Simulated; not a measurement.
# Nb2N(OH)2 MXene monolayer in a perpendicular field, part 3 of 4

Aim: how the Nb2N(OH)2 MXene monolayer screens a field along its normal, and what the field does to its bands. A positive field points along +c.

Plane-wave DFT, PBE-D3(BJ), built-in PAW.

So far. Step 7 (Single point, field 0.2 V/Å): The dipole is 0.125 e·Å. Step 8 (Atoms held, field 0.3 V/Å): The dipole is 0.189 e·Å.

### 9. Response, atoms held

This step: plane-wave DFT, PBE-D3(BJ), built-in PAW; response to a field along the normal, atoms held.

The dipoles give the slope, and the difference of two potentials shows where the field is screened.

This step gave:

```yaml
equivalent_conductor_thickness_p_eps_0ae: 12.41 Å
distance_between_the_outer_atoms: 6.651 Å
```

Dipole of the cell against applied field:

```
applied field (V/Å)  dipole of the cell (e·Å)
             -0.050                   -0.0312
              0.000                    3.1e-7
              0.050                    0.0312
              0.100                    0.0624
              0.200                     0.125
              0.300                     0.189
```

Local field over the applied field, running mean. From the potentials at -0.05 and 0.05 V/Å; running mean over 2.5 Å. The local field over applied field by z:

```
z (Å)  local field over applied field
  4.5                           0.935
  5.0                           0.889
  5.5                           0.816
  6.0                           0.709
  6.5                           0.565
  7.0                           0.388
  7.5                           0.198
  8.0                          0.0329
  8.5                         -0.0834
  9.0                          -0.146
  9.5                          -0.156
 10.0                          -0.132
 10.5                         -0.0927
 11.0                         -0.0587
 11.5                         -0.0323
 12.0                         -0.0181
 12.5                         -0.0153
 13.0                         -0.0275
 13.5                         -0.0489
 14.0                         -0.0820
 14.5                          -0.120
 15.0                          -0.152
 15.5                          -0.153
 16.0                          -0.109
 16.5                        -0.00740
 17.0                           0.144
 17.5                           0.331
 18.0                           0.514
 18.5                           0.670
 19.0                           0.788
 19.5                           0.870
 20.0                           0.923
 20.5                           0.956
```

The induced electron density oscillates, so the rows of the table below give means over windows of 1 Å about each position, cut where the curve ends. Its maxima inside the range that stand out by 2 % of the span (Å: e/Å³ per V/Å): 7.5: 0.00257, 9.7: 2.9e-5, 10.5: 2.1e-4, 13.4: 8.5e-4, 14.7: 0.00130, 15.5: 9.0e-4. Its minima: 9.2: -9.0e-4, 10.0: -0.00130, 11.2: -8.5e-4, 14.1: -2.1e-4, 14.9: -2.9e-5, 17.1: -0.00257.

Electrons, planar mean, per unit field. Induced electron density against z; means over each step:

z (Å), induced electron density (e/Å³ per V/Å) and a bar from the least value:
```
        5    0.00054 ###################
        6    0.00134 ########################
        7    0.00232 ##############################
        8    0.00217 #############################
        9   -0.00023 ##############
       10   -0.00044 #############
       11   -0.00034 #############
       12   -0.00017 ##############
       13    0.00042 ##################
       14    0.00016 ################
       15    0.00060 ###################
       16   -0.00059 ############
       17   -0.00246 
       18   -0.00203 ###
       19   -0.00100 #########
       20   -0.00038 #############
```

By hand: between -0.05 and 0.05 V/Å the dipole changes by 0.06244 e·Å, a slope of 0.6244 e·Å²/V. A perfect conductor of thickness t has p = ε₀AEt, so t = 180.95 × 0.6244 / 9.100 = 12.42 Å (e/ε₀ = 180.95 V·Å, A in Å²).

The induced dipole is that of a conductor 12.41 Å thick.

### 10. Relaxing in the field, field 0.1 V/Å

This step: plane-wave DFT, PBE-D3(BJ), built-in PAW.

Now the atoms may follow the field. A weak field makes forces of meV/Å to tens of meV/Å, so the force tolerance is set well below the usual one.

input.yaml

```yaml
crystal:
  lattice:
    - [3.2415004369, 0.0, 0.0]
    - [-1.6207502184, 2.8072217247, 0.0]
    - [0.0, 0.0, 24.6514651968]
  atoms:
    - { symbol: H, position: [0.3333333333, 0.6666666667, 0.3650898609] }
    - { symbol: O, position: [0.3333333333, 0.6666666667, 0.404684146] }
    - { symbol: Nb, position: [0.6666666667, 0.3333333333, 0.4577797845] }
    - { symbol: "N", position: [0.0, 0.0, 0.5] }
    - { symbol: Nb, position: [0.3333333333, 0.6666666667, 0.5422202155] }
    - { symbol: O, position: [0.6666666667, 0.3333333333, 0.595315854] }
    - { symbol: H, position: [0.6666666667, 0.3333333333, 0.6349101391] }
kpoints:
  mp_grid: { grid: [12, 12, 1] }
hamiltonian:
  xc: pbe
  dispersion: d3bj
scf:
  occupations: { method: fermi_dirac, width: 0.02585 }
  convergence: { dr2_threshold: 1.0e-10 }
efield:
  axis: 3
  dipole_correction: true
  ramp_position: 0.9193
  ramp_width: 0.1615
  amplitude: 0.1
relax:
  f_tol: 0.001
  max_steps: 60
output:
  write_potential: true
  write_density: true
  volumetric_format: npy
```

The run is started by

```bash
$ dft run input.yaml --threads 4 --pin off --max-ram 6144MiB --backend cpu --events-out ev --progress --plain --runs-dir out
```

Numbers of over 12 decimals in the logs are rounded to 6 here.

The log of the run:

```text
[...]
Crystal: 7 atoms, lattice volume = 224.319 Å³
Basis set: ecut = 420 eV, 4487 PW (Γ), exchange–correlation on 48×48×360 points (8 copies of the dense FFT grid, shifted against one another)
Bands: 30, of which v1, the nominal top of the filled ones, is band 23 counted from 1 (22 counted from 0)
Symmetry: 6 space group operations
k-points: 19 of 144 (time reversal used)
[...]
SCF iter   1: F=—  HF=-10667.566661 eV  |F-HF|=—  |Δ(HF+E_count)|=         —  Δρ=9.99e-2  dr2=3.02e1  ethr=3.10e-3  p=0.038 e·Å  D=3.03e-2 V/Å  ΔV_dip=-0.75 eV  dr2_dipole=3.64e-4  V_vac-E_F(+/−)=5.85/4.60 eV  ⟨swp⟩=9.5  Hψ=3092  notcnv=0
[...]
SCF iter  21: F=-10659.394698 eV  HF=-10659.394698 eV  |F-HF|=3.46e-11  |Δ(HF+E_count)|=  2.36e-11  Δρ=3.12e-8  dr2=1.90e-11  ethr=1.00e-12  p=0.061 e·Å  D=4.88e-2 V/Å  ΔV_dip=-1.20 eV  dr2_dipole=3.41e-12  V_vac-E_F(+/−)=2.83/2.03 eV  ⟨swp⟩=6.5  Hψ=2961  notcnv=0
[...]
SCF 1 converged in 21 iterations: F = -10659.394698 eV  dr2 = 1.90e-11
[...]
relax step   1: F+E_penalty+E_count = -10659.39469808 eV  Δ(F+E_penalty+E_count) = +0.000e0 eV  max|allowed force component| = 2.157e-2 eV/Å  Δτ_max = 0.0000 Å  (21 SCF iters, accepted)
[...]
SCF iter  10: F=-10659.394717 eV  HF=-10659.394717 eV  |F-HF|=5.46e-12  |Δ(HF+E_count)|=  1.66e-10  Δρ=5.54e-8  dr2=5.45e-11  ethr=1.00e-12  p=0.061 e·Å  D=4.90e-2 V/Å  ΔV_dip=-1.21 eV  dr2_dipole=1.26e-12  V_vac-E_F(+/−)=2.82/2.03 eV  ⟨swp⟩=7.5  Hψ=2765  notcnv=0
[...]
SCF 2 converged in 10 iterations: F = -10659.394717 eV  dr2 = 5.45e-11
relax step   2: F+E_penalty+E_count = -10659.39471673 eV  Δ(F+E_penalty+E_count) = -1.865e-5 eV  max|allowed force component| = 1.819e-2 eV/Å  Δτ_max = 0.0025 Å  (10 SCF iters, accepted)
SCF iter   1: F=—  HF=-10659.394845 eV  |F-HF|=—  |Δ(HF+E_count)|=         —  Δρ=1.08e-4  dr2=4.73e-5  ethr=8.76e-7  p=0.061 e·Å  D=4.90e-2 V/Å  ΔV_dip=-1.21 eV  dr2_dipole=3.08e-7  V_vac-E_F(+/−)=2.82/2.03 eV  ⟨swp⟩=2.7  Hψ=1114  notcnv=0  defer=23
[...]
SCF iter   9: F=-10659.394729 eV  HF=-10659.394729 eV  |F-HF|=2.73e-11  |Δ(HF+E_count)|=  1.82e-11  Δρ=2.66e-8  dr2=4.09e-12  ethr=1.00e-12  p=0.061 e·Å  D=4.91e-2 V/Å  ΔV_dip=-1.21 eV  dr2_dipole=1.40e-14  V_vac-E_F(+/−)=2.82/2.03 eV  ⟨swp⟩=7.2  Hψ=2642  notcnv=0
[...]
SCF 3 converged in 9 iterations: F = -10659.394729 eV  dr2 = 4.09e-12
relax step   3: F+E_penalty+E_count = -10659.39472907 eV  Δ(F+E_penalty+E_count) = -1.234e-5 eV  max|allowed force component| = 7.906e-3 eV/Å  Δτ_max = 0.0008 Å  (9 SCF iters, accepted)
[...]
relax step   4: F+E_penalty+E_count = -10659.39473080 eV  Δ(F+E_penalty+E_count) = -1.729e-6 eV  max|allowed force component| = 7.091e-3 eV/Å  Δτ_max = 0.0002 Å  (7 SCF iters, accepted)
[...]
relax step   5: F+E_penalty+E_count = -10659.39473536 eV  Δ(F+E_penalty+E_count) = -4.563e-6 eV  max|allowed force component| = 3.943e-3 eV/Å  Δτ_max = 0.0007 Å  (8 SCF iters, accepted)
[...]
relax step   6: F+E_penalty+E_count = -10659.39473659 eV  Δ(F+E_penalty+E_count) = -1.235e-6 eV  max|allowed force component| = 1.209e-3 eV/Å  Δτ_max = 0.0004 Å  (7 SCF iters, accepted)
SCF iter   1: F=—  HF=-10659.394730 eV  |F-HF|=—  |Δ(HF+E_count)|=         —  Δρ=6.44e-6  dr2=1.33e-7  ethr=1.26e-9  p=0.061 e·Å  D=4.92e-2 V/Å  ΔV_dip=-1.21 eV  dr2_dipole=3.27e-10  V_vac-E_F(+/−)=2.82/2.03 eV  ⟨swp⟩=3.0  Hψ=1558  notcnv=0  defer=22
[...]
SCF iter   5: F=-10659.394737 eV  HF=-10659.394737 eV  |F-HF|=4.91e-11  |Δ(HF+E_count)|=  1.11e-10  Δρ=5.03e-8  dr2=5.00e-11  ethr=1.00e-12  p=0.061 e·Å  D=4.92e-2 V/Å  ΔV_dip=-1.21 eV  dr2_dipole=5.67e-13  V_vac-E_F(+/−)=2.82/2.03 eV  ⟨swp⟩=7.4  Hψ=2925  notcnv=0
[...]
SCF 7 converged in 5 iterations: F = -10659.394737 eV  dr2 = 5.00e-11
relax step   7: F+E_penalty+E_count = -10659.39473665 eV  Δ(F+E_penalty+E_count) = -5.607e-8 eV  max|allowed force component| = 9.098e-5 eV/Å  Δτ_max = 0.0001 Å  (5 SCF iters, accepted)
[...]
the band table was solved once a step of the walk had ended and its energy, with any forces and stress, was formed, with the checks that follow a solve (3506 applications of the Hamiltonian). They found nothing against the state; the energy, forces and stress were not computed again (output.eigenvalues in the input reference)
[...]
SCF converged after 5 iterations
Free energy (F): -10659.394737 eV
[...]
Internal energy: -10659.389239 eV  (E = F + TS)
E sigma→0 (E₀):  -10659.391988 eV
Entropy (-TS):   -0.005498 eV (-0.785 meV/atom)
Fermi energy:    2.645413 eV
Dipole field:    D = 0.049221 V/Å  (p = 0.061017 e·Å, saw-weighted, corrected)
Work function:   not extracted (applied field tilts the vacuum); planar V_es + V_field profile in the machine report
[...]
--- Forces (eV/Å), atoms counted from 1 ---
  atom   1  H     -0.00000000    -0.00000000     0.00004276
  atom   2  O      0.00000000    -0.00000000    -0.00001448
  atom   3  Nb     0.00000000     0.00000000     0.00008031
  atom   4  N     -0.00000000     0.00000000    -0.00002129
  atom   5  Nb    -0.00000000    -0.00000000    -0.00005409
  atom   6  O      0.00000000     0.00000000    -0.00008906
  atom   7  H     -0.00000000     0.00000000     0.00006927
  max |Σ_I F_I| component: 1.34e-5 eV/Å
--- Band table (eV; the first three rows and the last of 19) ---
  k-point 0: bands = [... 19 lower, -2.3291, 0.4498, 0.4498, 2.1433, 2.3830, 2.4824, 2.8622, 4.0568, ... 3 higher]
  k-point 1: bands = [... 19 lower, -2.4351, 0.3157, 0.6140, 2.1477, 2.5077, 2.5890, 3.0057, 3.9616, ... 3 higher]
  k-point 2: bands = [... 19 lower, -2.6487, -0.0335, 1.0372, 2.0965, 2.6783, 2.9729, 3.4348, 3.9014, ... 3 higher]
  k-point 18: bands = [... 19 lower, -3.3353, 1.1390, 1.1394, 1.6165, 4.2038, 4.2103, 4.8633, 5.9066, ... 3 higher]
--- Relaxed structure (7 steps of the walk, 7 accepted, 0 SCFs on fresh bases) ---
  F+E_penalty+E_count = -10659.39473665 eV   max|allowed force component| = 9.098e-5 eV/Å
  atoms:
    - { symbol: H, position: [0.333333, 0.666667, 0.365148] }
    - { symbol: O, position: [0.333333, 0.666667, 0.404750] }
    - { symbol: Nb, position: [0.666667, 0.333333, 0.457753] }
    - { symbol: N, position: [0, 0, 0.500044] }
    - { symbol: Nb, position: [0.333333, 0.666667, 0.542158] }
    - { symbol: O, position: [0.666667, 0.333333, 0.595287] }
    - { symbol: H, position: [0.666667, 0.333333, 0.634860] }
```

Run time: 22 s. Hardware: 4 threads of Arm Neoverse V1, shared host; peak memory 0.55 GiB.

Hardly anything moved in the relaxation; the energy changed by under 0.2 meV an atom.

This step gave:

* energy at zero smearing: -10659.3920 eV
* dipole along the normal: 0.06102 e·Å

The relaxation took 7 steps and lowered the energy by 3.9e-5 eV; the largest force on the free atoms ends at 9.1e-5 eV/Å.

The dipole is 0.0610 e·Å.

### 11. Field on, atoms free, field -0.1 V/Å

The opposite sign, again from the field-free geometry; the difference of the two cancels what relaxes without a field.

input.yaml: that of step 10 with these lines changed.

```diff
@@ -26,3 +26,3 @@
   ramp_width: 0.1615
-  amplitude: 0.1
+  amplitude: -0.1
 relax:
```

The log of the run:

```text
[...]
Crystal: 7 atoms, lattice volume = 224.319 Å³
Basis set: ecut = 420 eV, 4487 PW (Γ), exchange–correlation on 48×48×360 points (8 copies of the dense FFT grid, shifted against one another)
Bands: 30, of which v1, the nominal top of the filled ones, is band 23 counted from 1 (22 counted from 0)
Symmetry: 6 space group operations
k-points: 19 of 144 (time reversal used)
[...]
atoms:
    - { symbol: H, position: [0.333333, 0.666667, 0.365140] }
    - { symbol: O, position: [0.333333, 0.666667, 0.404713] }
    - { symbol: Nb, position: [0.666667, 0.333333, 0.457842] }
    - { symbol: N, position: [0, 0, 0.499956] }
    - { symbol: Nb, position: [0.333333, 0.666667, 0.542247] }
    - { symbol: O, position: [0.666667, 0.333333, 0.595250] }
    - { symbol: H, position: [0.666667, 0.333333, 0.634852] }
[key lines of the parts left out:]
SCF converged after 5 iterations
Free energy (F): -10659.394737 eV
Fermi energy:    2.645537 eV
Dipole field:    D = -0.049221 V/Å  (p = -0.061018 e·Å, saw-weighted, corrected)
```

Wall time 22 s (4 threads); peak memory 0.55 GiB.

No atom moved by 0.005 Å in the relaxation.

This step gave:

| Quantity | Value |
| --- | --- |
| dipole along the normal | -0.06102 e·Å |

The relaxation took 7 steps and lowered the energy by 3.9e-5 eV; the largest force on the free atoms ends at 9.1e-5 eV/Å.

The dipole is -0.0610 e·Å.

### 12. Response, atoms relaxed

This step: plane-wave DFT, PBE-D3(BJ), built-in PAW; response to a field along the normal, atoms relaxed.

The same analysis on the two relaxed runs holds the ionic part too; their mesh is coarser, so small differences from the held value can come from that.

Numbers from this step:

| Item | Value |
| --- | --- |
| equivalent conductor thickness p/(ε₀AE) | 12.13 Å |
| distance between the outer atoms | 6.649 Å |

Table of dipole of the cell by applied field:

```
applied field (V/Å)  dipole of the cell (e·Å)
            -0.1000                   -0.0610
             0.1000                    0.0610
```

The local field over applied field oscillates, so the rows of the table below give means over windows of 1 Å about each position, cut where the curve ends. Its maxima inside the range that stand out by 2 % of the span (Å: value): 10.7: 0.0978, 12.3: 0.103, 14.0: 0.0978. Its minima: 9.3: -0.241, 11.5: -0.0992, 13.1: -0.0992, 15.3: -0.241.

Local field over the applied field, running mean. From the potentials at -0.1 and 0.1 V/Å; running mean over 2.5 Å. Table of local field over applied field by z; means over each step:

```
z (Å)  local field over applied field
    5                           0.888
    6                           0.709
    7                           0.396
    8                          0.0564
    9                          -0.178
   10                         -0.0875
   11                         0.00643
   12                          0.0344
   13                         -0.0266
   14                          0.0449
   15                          -0.180
   16                          -0.105
   17                           0.161
   18                           0.518
   19                           0.787
   20                           0.923
```

Electrons, planar mean, per unit field. Table of induced electron density by z:

```
z (Å)  induced electron density (e/Å³ per V/Å)
  4.5                                   3.0e-4
  5.0                                   5.0e-4
  5.5                                   8.3e-4
  6.0                                  0.00131
  6.5                                  0.00187
  7.0                                  0.00234
  7.5                                  0.00255
  8.0                                  0.00234
  8.5                                  0.00124
  9.0                                 -0.00151
  9.5                                 -0.00445
 10.0                                   6.0e-4
 10.5                                   0.0150
 11.0                                   0.0116
 11.5                                  -0.0118
 12.0                                  -0.0182
 12.5                                   0.0100
 13.0                                   0.0195
 13.5                                 -0.00474
 14.0                                  -0.0178
 14.5                                 -0.00614
 15.0                                  0.00477
 15.5                                  0.00232
 16.0                                  -5.7e-4
 16.5                                 -0.00213
 17.0                                 -0.00254
 17.5                                 -0.00244
 18.0                                 -0.00203
 18.5                                 -0.00148
 19.0                                  -9.6e-4
 19.5                                  -5.9e-4
 20.0                                  -3.5e-4
 20.5                                  -2.0e-4
```

The induced dipole is that of a conductor 12.13 Å thick.

(Continued in part 4 of 4.)

[Logs are printed without paths, hosts, clocks, repeated set-up lines and the standing remarks that a program may print on its own settings, such as how far it seeks lower states.]

[Hosts, paths, dates, database ids (printed as entryN), source tags and the programs' standing remarks are cut or masked in the printed files.]

[Maps of the electrostatic potential energy from the program leave out the sawtooth potential of an applied field or a dipole correction, so their vacuum need not be flat; planar profiles and work functions include it.]
